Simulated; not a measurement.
# How settings change the result for twisted graphene bilayer, 46.83° (76 atoms)

One fixed geometry of twisted graphene bilayer, 46.83° (76 atoms) is solved on a ladder of settings.

Main program and level: unnamed code; Kohn-Sham DFT, PBE+D4, PAW (set soft_2), plane waves.

### 1. The starting structure

The cell holds 76 atoms: 76 C. Its edges and angles: a = 10.723 Å, b = 10.723 Å, c = 15.530 Å, α = 90.0°, β = 90.0°, γ = 120.0°. It derives from C (graphene). Graphene (a = 2.46 Å) under graphene (a = 2.46 Å), bilayer, commensurate cell of 19 unit cells a layer, twist 46.83 deg; facing planes 3.53 Å apart as built; 12 Å of vacuum; minimised with a classical potential. Regions: layer 1, 38 atoms (38 C); layer 2, 38 atoms (38 C). Vacuum lies along c.

Before any run, some limits are plain. Beside vacuum, support functions can miss their usual error bounds without a warning.

### 2. Plane-wave single point

This run is the reference for what follows, at a cutoff of 420 eV.

File input.yaml:

```yaml
crystal:
  lattice:
    - [10.7229, 0.0, 0.0]
    - [-5.36145, 9.2863, 0.0]
    - [0.0, 0.0, 15.53]
  atoms:
    - { symbol: C, position: [0.17545, 0.77194, 0.39054] }
    - { symbol: C, position: [0.19298, 0.64913, 0.39062] }
    - { symbol: C, position: [0.2807, 0.0351, 0.3905] }
    - { symbol: C, position: [0.29825, 0.91229, 0.39056] }
    - { symbol: C, position: [0.1228, 0.14035, 0.39041] }
    - { symbol: C, position: [0.14035, 0.01755, 0.39041] }
    - { symbol: C, position: [0.22806, 0.40351, 0.39054] }
    - { symbol: C, position: [0.24561, 0.2807, 0.3905] }
    - { symbol: C, position: [0.33333, 0.66667, 0.39059] }
    - { symbol: C, position: [0.35087, 0.54386, 0.39062] }
    - { symbol: C, position: [0.4386, 0.92982, 0.39058] }
    - { symbol: C, position: [0.45614, 0.80702, 0.39062] }
    - { symbol: C, position: [0.38596, 0.29825, 0.39056] }
    - { symbol: C, position: [0.40351, 0.17545, 0.39054] }
    - { symbol: C, position: [0.49123, 0.5614, 0.39058] }
    - { symbol: C, position: [0.50877, 0.4386, 0.39058] }
    - { symbol: C, position: [0.59649, 0.82455, 0.39054] }
    - { symbol: C, position: [0.61404, 0.70175, 0.39056] }
    - { symbol: C, position: [0.70175, 0.08771, 0.39056] }
    - { symbol: C, position: [0.7193, 0.9649, 0.3905] }
    - { symbol: C, position: [0.54386, 0.19298, 0.39062] }
    - { symbol: C, position: [0.5614, 0.07018, 0.39058] }
    - { symbol: C, position: [0.64913, 0.45614, 0.39062] }
    - { symbol: C, position: [0.66667, 0.33333, 0.39059] }
    - { symbol: C, position: [0.75439, 0.7193, 0.3905] }
    - { symbol: C, position: [0.77194, 0.59649, 0.39054] }
    - { symbol: C, position: [0.85965, 0.98245, 0.39041] }
    - { symbol: C, position: [0.8772, 0.85965, 0.39041] }
    - { symbol: C, position: [0.80702, 0.35087, 0.39062] }
    - { symbol: C, position: [0.82455, 0.22806, 0.39054] }
    - { symbol: C, position: [0.91229, 0.61404, 0.39056] }
    - { symbol: C, position: [0.92982, 0.49123, 0.39058] }
    - { symbol: C, position: [0.01755, 0.8772, 0.39041] }
    - { symbol: C, position: [0.0351, 0.75439, 0.3905] }
    - { symbol: C, position: [0.9649, 0.24561, 0.3905] }
    - { symbol: C, position: [0.98245, 0.1228, 0.39041] }
    - { symbol: C, position: [0.07018, 0.50877, 0.39058] }
    - { symbol: C, position: [0.08771, 0.38596, 0.39056] }
    - { symbol: C, position: [0.75439, 0.0351, 0.6095] }
    - { symbol: C, position: [0.77194, 0.17545, 0.60946] }
    - { symbol: C, position: [0.80702, 0.45614, 0.60938] }
    - { symbol: C, position: [0.82455, 0.59649, 0.60946] }
    - { symbol: C, position: [0.64913, 0.19298, 0.60938] }
    - { symbol: C, position: [0.66667, 0.33333, 0.60941] }
    - { symbol: C, position: [0.49123, 0.92982, 0.60942] }
    - { symbol: C, position: [0.50877, 0.07018, 0.60942] }
    - { symbol: C, position: [0.70175, 0.61404, 0.60944] }
    - { symbol: C, position: [0.7193, 0.75439, 0.6095] }
    - { symbol: C, position: [0.54386, 0.35087, 0.60938] }
    - { symbol: C, position: [0.5614, 0.49123, 0.60942] }
    - { symbol: C, position: [0.38596, 0.08771, 0.60944] }
    - { symbol: C, position: [0.40351, 0.22806, 0.60946] }
    - { symbol: C, position: [0.59649, 0.77194, 0.60946] }
    - { symbol: C, position: [0.61404, 0.91229, 0.60944] }
    - { symbol: C, position: [0.4386, 0.50877, 0.60942] }
    - { symbol: C, position: [0.45614, 0.64913, 0.60938] }
    - { symbol: C, position: [0.2807, 0.24561, 0.6095] }
    - { symbol: C, position: [0.29825, 0.38596, 0.60944] }
    - { symbol: C, position: [0.1228, 0.98245, 0.60959] }
    - { symbol: C, position: [0.14035, 0.1228, 0.60959] }
    - { symbol: C, position: [0.33333, 0.66667, 0.60941] }
    - { symbol: C, position: [0.35087, 0.80702, 0.60938] }
    - { symbol: C, position: [0.17545, 0.40351, 0.60946] }
    - { symbol: C, position: [0.19298, 0.54386, 0.60938] }
    - { symbol: C, position: [0.01755, 0.14035, 0.60959] }
    - { symbol: C, position: [0.0351, 0.2807, 0.6095] }
    - { symbol: C, position: [0.85965, 0.8772, 0.60959] }
    - { symbol: C, position: [0.8772, 0.01755, 0.60959] }
    - { symbol: C, position: [0.22806, 0.82455, 0.60946] }
    - { symbol: C, position: [0.24561, 0.9649, 0.6095] }
    - { symbol: C, position: [0.07018, 0.5614, 0.60942] }
    - { symbol: C, position: [0.08771, 0.70175, 0.60944] }
    - { symbol: C, position: [0.91229, 0.29825, 0.60944] }
    - { symbol: C, position: [0.92982, 0.4386, 0.60942] }
    - { symbol: C, position: [0.9649, 0.7193, 0.6095] }
    - { symbol: C, position: [0.98245, 0.85965, 0.60959] }
kpoints:
  mp_grid: { grid: [2, 2, 1] }
hamiltonian:
  xc: pbe
  dispersion: d4
scf:
  occupations: { method: gaussian, width: 0.05 }
output:
  forces: true
  populations: true
  dos:
    method: { smearing: { sigma: 0.15 } }
    de: 0.1
    projected:
      site_lists:
        C: [C]
        layer_1: [0, 1, 2, 3, 4, 5, 6, 7, 8, 9, 10, 11, 12, 13, 14, 15, 16, 17, 18, 19, 20, 21, 22, 23, 24, 25, 26, 27, 28, 29, 30, 31, 32, 33, 34, 35, 36, 37]
        layer_2: [38, 39, 40, 41, 42, 43, 44, 45, 46, 47, 48, 49, 50, 51, 52, 53, 54, 55, 56, 57, 58, 59, 60, 61, 62, 63, 64, 65, 66, 67, 68, 69, 70, 71, 72, 73, 74, 75]
  eigenvalues: true
  write_density: true
  write_potential: true
  volumetric_format: npy
  elf: true
```

Command:

```sh
$ dft run input.yaml --threads 4 --pin off --max-ram 8192MiB --backend cpu --events-out ev --progress --plain --runs-dir out
```

Numbers of over 12 decimals in the logs are rounded to 6 here.

Output:

```text
Warning: the atoms were moved onto the symmetric positions of the space group found under crystal.symmetry.tolerance 1.0e-5 (fractional; no operation is sought that the atoms, as they stand in a round, miss by more than twice it, and no atom is moved by as much as it), and the run uses the moved positions. [...]
Engine: dft, aarch64-unknown-linux-gnu
Pseudopotentials: kind: paw
Pseudopotential: C, paw, valence charge 4, recommended cutoff 420 eV (normal), C.paw
Functional definition: PBE
  parameter kappa = 0.804
  parameter beta = 0.066725
  exchange = pbe_x(kappa = kappa, mu = beta*pi^2/3)
  correlation = pbe_c(beta = beta)
Crystal: 76 atoms, lattice volume = 1546.416 Å³
Basis set: ecut = 420 eV, 30177 PW (Γ), exchange–correlation on 144×144×216 points (8 copies of the dense FFT grid, shifted against one another)
Bands: 228, of which v1, the nominal top of the filled ones, is band 152 counted from 1 (151 counted from 0)
Symmetry: 12 space group operations
Space group: P622 (ITA 177), of the structure as read, at distance tolerance 1.2e-4 Å
k-points: 2 of 4
Non-local potential: C, projectors of the file, l = 0: 2, l = 1: 2, l = 2: 1
PAW form: soft (Blöchl's): semilocal exchange-correlation on the pseudo side does not see the compensation charge
PAW one-centre angular grid: C, 110 points (default); XC on 64 Gauss nodes
Initial density: superposition of atomic densities (neutral atoms: chi_scale 0, normalization atom), corrected by the library's trained network
Initial wavefunctions: pseudopotential atomic-orbital guess
Functional: x = pbe(κ = 0.804, μ = 0.219515), c = pbe(β = 0.066725)
SCF iter   1: F=—  HF=-19081.788185 eV  |F-HF|=—  |Δ(HF+E_count)|=         —  Δρ=2.43e-3  dr2=1.08e-1  ethr=1.77e-3  ⟨swp⟩=10.0  Hψ=2866  notcnv=0  defer=75
preconditioner: auto → Resta (q_TF=auto, 2.080 Å⁻¹)  ε∞=2.2  [insulator: Δε(μ)=1.785 eV  Ē_g=15.134 eV  σ=0.050 eV  W_gap=1.00  n_scr=238 (ndim 8)  ℏωp=16.5 eV  f_vac=0.552  D(μ)=0.00/eV (n_scr^D=0)  ε∞_Penn≈2.2  vacuum switching on, ρ_ref=1.7e-2 e/Å³]
SCF iter   2: F=—  HF=-19081.773035 eV  |F-HF|=—  |Δ(HF+E_count)|=   1.52e-2  Δρ=1.14e-3  dr2=2.09e-2  ethr=3.54e-5  ⟨swp⟩=2.5  Hψ=740  notcnv=0  defer=112
SCF iter   3: F=—  HF=-19081.774671 eV  |F-HF|=—  |Δ(HF+E_count)|=   1.64e-3  Δρ=2.17e-4  dr2=1.15e-3  ethr=6.89e-6  ⟨swp⟩=2.0  Hψ=624  notcnv=0  defer=112
SCF iter   4: F=—  HF=-19081.775551 eV  |F-HF|=—  |Δ(HF+E_count)|=   8.80e-4  Δρ=1.11e-4  dr2=6.56e-4  ethr=3.77e-7  ⟨swp⟩=2.0  Hψ=552  notcnv=0  defer=112
SCF iter   5: F=—  HF=-19081.775517 eV  |F-HF|=—  |Δ(HF+E_count)|=   3.47e-5  Δρ=3.33e-5  dr2=3.48e-5  ethr=2.16e-7  ⟨swp⟩=2.0  Hψ=466  notcnv=0  defer=112
SCF iter   6: F=—  HF=-19081.777186 eV  |F-HF|=—  |Δ(HF+E_count)|=   1.67e-3  Δρ=1.01e-5  dr2=3.14e-6  ethr=1.15e-8  ⟨swp⟩=2.0  Hψ=552  notcnv=0  defer=112
SCF iter   7: F=—  HF=-19081.777187 eV  |F-HF|=—  |Δ(HF+E_count)|=   7.44e-7  Δρ=3.56e-6  dr2=3.37e-7  ethr=1.03e-9  ⟨swp⟩=2.5  Hψ=675  notcnv=0  defer=112
SCF iter   8: F=-19081.777187 eV  HF=-19081.777187 eV  |F-HF|=3.84e-8  |Δ(HF+E_count)|=   1.31e-8  Δρ=6.76e-7  dr2=4.64e-9  ethr=3.29e-11  ⟨swp⟩=37.5  Hψ=5499  notcnv=0
SCF 1 converged in 8 iterations: F = -19081.777187 eV  dr2 = 4.64e-9
  greatest PAW one-centre occupation: 0.674 electrons in one spin orbital (limit 2), on the C atom at site 43 (counted from 0), in its partial waves of l = 0
WARN: The output density's exchange-correlation potential varies sharply where the density is thin. Do not read a vacuum level from v_tot or v_xc, or from such a field of the output density. On a cell that repeats whose density bears no net charge and no dipole along the vacuum's axis use v_es (v_loc + v_h of the components); [...]
SCF converged after 8 iterations
Free energy (F): -19081.777187 eV
Harris-Foulkes:  -19081.777187 eV  (|F-HF|=3.84e-8)
Internal energy: -19081.777187 eV  (E = F + TS)
E sigma→0 (E₀):  -19081.777187 eV
Fermi energy:    0.575969 eV
--- Per-component energies (eV) ---
  E_band       = -2594.924984
  E_kinetic    = 6922.189339
  E_local      = -92061.809740  (includes V_loc(G=0)·N_el)
  E_nonlocal   = 2078.327233
  E_hartree    = 42752.929632
  E_xc         = -3651.274680
  E_vxc        = -4520.700390  (∫ρ·V_xc dr)
  E_paw        = -7551.557599  (= ΣΔE_a)
  E_vpaw       = -518.795573  (= ΣTr[D̂ρ^β])
  E_aug_tail   = 0.000590  (compensation charges beyond the density's cutoff)
  E_ewald      = 32440.038624
  E_disp       = -10.620586  (pairwise vdW)
  E_smearing   = -0.000000  (= −TS)
  E_closure    = -0.000000  (closes the sum)
  Σ components = -19081.777187   (vs F -19081.777187, Δ=0.00e0)
--- Forces (eV/Å), atoms counted from 1 ---
  atom   1  C     -0.00039881    -0.00289857     0.00374439
  atom   2  C      0.00046380     0.01012968    -0.00240861
  atom   3  C     -0.00779797     0.01066991    -0.00652418
  atom   4  C      0.01252767     0.00979242    -0.00365299
  atom   5  C     -0.00350410     0.00628568    -0.01247190
  atom   6  C      0.00369151     0.00617748    -0.01247190
  atom   7  C      0.00270964     0.00110390     0.00374439
  atom   8  C     -0.01313940    -0.00141829    -0.00652418
  atom   9  C      0.00000000    -0.00000000     0.01446095
  atom  10  C     -0.00900446    -0.00466317    -0.00240861
  atom  11  C     -0.01090987     0.00256050     0.00675266
  atom  12  C      0.00854066    -0.00546650    -0.00240861
  atom  13  C     -0.00221664     0.01574549    -0.00365299
  atom  14  C      0.00231083    -0.00179466     0.00374439
[...]
atom  75  C     -0.01313940     0.00141829     0.00652418
  atom  76  C     -0.00350410    -0.00628568     0.01247190
  max |Σ_I F_I| component: 1.13e-17 eV/Å
--- Band table (eV) ---
  k-point 0: bands = ["-19.0081", "-18.8724", "-17.7661", "-17.7645", [... 212 levels ...], "8.5471", "8.6827", "8.6837", "8.6837", "8.6913", "8.6913", "8.6948", "9.0171", "9.0171", "9.0177", "9.0177", "9.0359"]
  k-point 1: bands = ["-18.6966", "-18.6936", "-18.5635", "-18.5607", [... 212 levels ...], "8.6949", "8.6949", "8.6987", "8.6987", "8.7544", "8.7590", "8.7930", "8.8049", "8.8683", "8.8755", "8.9667", "8.9706"]
--- Löwdin populations: 76 sites ---
  site symbol       q [e]
     0      C      3.9604
     1      C      3.9618
     2      C      3.9612
[...]
75      C      3.9613
  spilling = 0.009745 (of n_electrons = 304.000000)
```

The job ended after 25 s (4 threads of Arm Neoverse V2, shared host; peak memory 3.5 GiB; 98 s of CPU time).

The program notes that positions were snapped to a detected symmetry and the exchange-correlation potential is rough where the density is thin.

Read from the output:

| Quantity | Value |
| --- | --- |
| free energy | -19081.7772 eV |
| free energy per atom | -251.0760 eV/atom |
| SCF cycles | 8 |
| r.m.s. force component | 0.00748 eV/Å |
| longest force | 0.01631 eV/Å |
| Fermi energy | 0.576 eV |
| potential in mid-vacuum, over the Fermi level | 4.309 eV |
| potential 4.5 Å over the upper face | 4.309 eV |
| potential 4.5 Å under the lower face | 4.309 eV |
| spilling of the projection | 0.009745 |

The r.m.s. force component of 0.0075 eV/Å sets the scale for the differences below.

### 3. Functional PBEsol+D4

PBEsol restores the gradient expansion of exchange for slowly varying densities and usually gives shorter bonds in solids than PBE. Besides, the parameters of the dispersion term change with the functional.

This step: Kohn-Sham DFT, PBEsol+D4, PAW (set soft_2), plane waves.

Changes to input.yaml since step 2:

```diff
@@ -10,3 +10,3 @@
 hamiltonian:
-  xc: pbe
+  xc: pbesol
   dispersion: d4
@@ -26,5 +26 @@
   eigenvalues: true
-  write_density: true
-  write_potential: true
-  volumetric_format: npy
-  elf: true
```

Output:

```text
[...]
Crystal: 76 atoms, lattice volume = 1546.416 Å³
Basis set: ecut = 420 eV, 30177 PW (Γ), exchange–correlation on 144×144×216 points (8 copies of the dense FFT grid, shifted against one another)
Bands: 228, of which v1, the nominal top of the filled ones, is band 152 counted from 1 (151 counted from 0)
Symmetry: 12 space group operations
[...]
k-points: 2 of 4
[...]
SCF iter   1: F=—  HF=-18753.810847 eV  |F-HF|=—  |Δ(HF+E_count)|=         —  Δρ=2.54e-3  dr2=8.76e-2  ethr=1.77e-3  ⟨swp⟩=10.5  Hψ=2848  notcnv=0  defer=75
[...]
SCF iter   6: F=—  HF=-18753.844405 eV  |F-HF|=—  |Δ(HF+E_count)|=   1.33e-3  Δρ=6.69e-6  dr2=7.65e-7  ethr=4.90e-9  ⟨swp⟩=2.0  Hψ=614  notcnv=0  defer=108
SCF iter   7: F=-18753.844407 eV  HF=-18753.844407 eV  |F-HF|=1.28e-9  |Δ(HF+E_count)|=   1.63e-6  Δρ=1.99e-6  dr2=6.09e-8  ethr=3.29e-11  ⟨swp⟩=30.5  Hψ=4487  notcnv=0
SCF 1 converged in 7 iterations: F = -18753.844407 eV  dr2 = 6.09e-8
[...]
SCF converged after 7 iterations
Free energy (F): -18753.844407 eV
[...]
Internal energy: -18753.844407 eV  (E = F + TS)
E sigma→0 (E₀):  -18753.844407 eV
Fermi energy:    0.494780 eV
[...]
Σ components = -18753.844407   (vs F -18753.844407, Δ=0.00e0)
--- Forces (eV/Å), atoms counted from 1 ---
  atom   1  C     -0.00048353    -0.00266627     0.00312818
  atom   2  C      0.00046433     0.01045418    -0.00248303
  atom   3  C     -0.00828341     0.01120305    -0.00726351
  atom   4  C      0.01272377     0.01015560    -0.00408884
[...]
atom  76  C     -0.00383331    -0.00625450     0.01369236
  max |Σ_I F_I| component: 1.82e-17 eV/Å
--- Band table (eV) ---
[...]
--- Löwdin populations: 76 sites ---
  site symbol       q [e]
     0      C      3.9618
     1      C      3.9633
     2      C      3.9627
[...]
75      C      3.9628
  spilling = 0.009371 (of n_electrons = 304.000000)
```

It took 23 s on 4 threads; peak memory 3.5 GiB.

Forces differ from the reference by 0.45 meV/Å r.m.s.

### 4. Support functions low

The cell is solved in localised support functions. The level low gives here a grid of 48×48×72 points and a radius of 3.48 Å.

This step: Kohn-Sham DFT, PBE+D4, PAW (set soft_2), localised support functions (low).

input.yaml, the sections that differ from step 3:

```yaml
hamiltonian:
  xc: pbe
  dispersion: d4
scf:
  occupations: { method: gaussian, width: 0.05 }
  eigensolver: { kind: { support_functions: { accuracy: low } } }
  mixing: { beta: 0.4 }
  max_iter: 150
output:
  forces: true
  eigenvalues: true
# crystal, kpoints: as in step 3
```

Output:

```text
Warning: scf.eigensolver.kind.support_functions: disabling space-group detection — the functions' gradient is summed over unrotated k-points, so no spatial operation reduces the k-mesh or symmetrises the density; time reversal is kept, so that k and −k are solved as one point where they differ and the mesh holds both, and exact exchange and, on two spinor components, a DFT+U term hold to it where the run has them: [...]
settings of this run that can trade accuracy for cost: scf.eigensolver.kind.support_functions; scf.eigensolver.kind.support_functions.accuracy: low [...]
[...]
Crystal: 76 atoms, lattice volume = 1546.416 Å³
Basis set: ecut = 420 eV, 30177 PW (Γ), exchange–correlation on 144×144×216 points (8 copies of the dense FFT grid, shifted against one another)
Bands: 183, of which v1, the nominal top of the filled ones, is band 152 counted from 1 (151 counted from 0)
Symmetry: 1 space group operations
k-points: 4
[...]
Eigensolver: Support functions (low, 48×48×72 points, laid for a spacing of at most 0.228497 Å, radius 3.484101 Å, 47 sites without an atom, 1 species' potentials softened for the grid, 1 wholly corrected for its errors in the mean over positions, 1 with the egg-box correction, energy correction by stochastic trace)
[...]
SCF iter   1: F=—  HF=-19099.401044 eV  |F-HF|=—  |Δ(HF+E_count)|=         —  Δρ=7.06e-2  dr2=7.52e1  ethr=1.00e-1
[...]
SCF iter   9: F=—  HF=-19082.063428 eV  |F-HF|=—  |Δ(HF+E_count)|=   1.46e-3  Δρ=4.95e-5  dr2=3.32e-5  ethr=2.31e-7  κ⁻¹=5.5e-8(r=7)
SCF iter  10: F=-19082.064078 eV  HF=-19082.064074 eV  |F-HF|=4.06e-6  |Δ(HF+E_count)|=   6.46e-4  Δρ=2.63e-5  dr2=1.04e-5  ethr=1.09e-8
SCF 1 converged in 10 iterations: F = -19082.068128 eV  dr2 = 1.04e-5
[...]
SCF converged after 10 iterations
Stability not checked: this state was not tested for a lower state beside it, because the mixer in use, unlike msr1, does not test its closes by its own steps (another_mixer; see scf.mixing.algorithm and scf.lower_state_search)
Free energy (F): -19082.068128 eV
[...]
Internal energy: -19082.068128 eV  (E = F + TS)
E sigma→0 (E₀):  -19082.068128 eV
Fermi energy:    0.574885 eV
[...]
Σ components = -19082.068128   (vs F -19082.068128, Δ=0.00e0)
--- Forces (eV/Å), atoms counted from 1 ---
  atom   1  C     -0.00070122    -0.00186401     0.00342971
  atom   2  C      0.00337373     0.00817050    -0.00275306
  atom   3  C     -0.00417480     0.00815008    -0.00705702
  atom   4  C      0.01296209     0.01114353    -0.00410392
[...]
atom  76  C     -0.00459474    -0.00513311     0.01283823
  max |Σ_I F_I| component: 3.31e-3 eV/Å
--- Band table (eV) ---
[...]
```

Elapsed: 67 s, on 4 threads; peak memory 2.6 GiB.

The program notes that the band table was not solved further than the SCF left it and it switched symmetry off.

Keys that differ from the reference: support_functions.accuracy = "low", scf.max_iter = 150 and scf.mixing.beta = 0.4.

Forces differ from the reference by 2.0 meV/Å r.m.s.; the energy by -3.8 meV/atom. It took 67 s and 10 cycles; the reference's time can't be set against it, since the two runs asked for unlike analyses.

(Part 1 of 2 ends here.)

[Logs are printed without paths, hosts, clocks, repeated set-up lines and the standing remarks that a program may print on its own settings, such as how far it seeks lower states.]

[Hosts, paths, dates, database ids (printed as entryN), source tags and the programs' standing remarks are cut or masked in the printed files.]
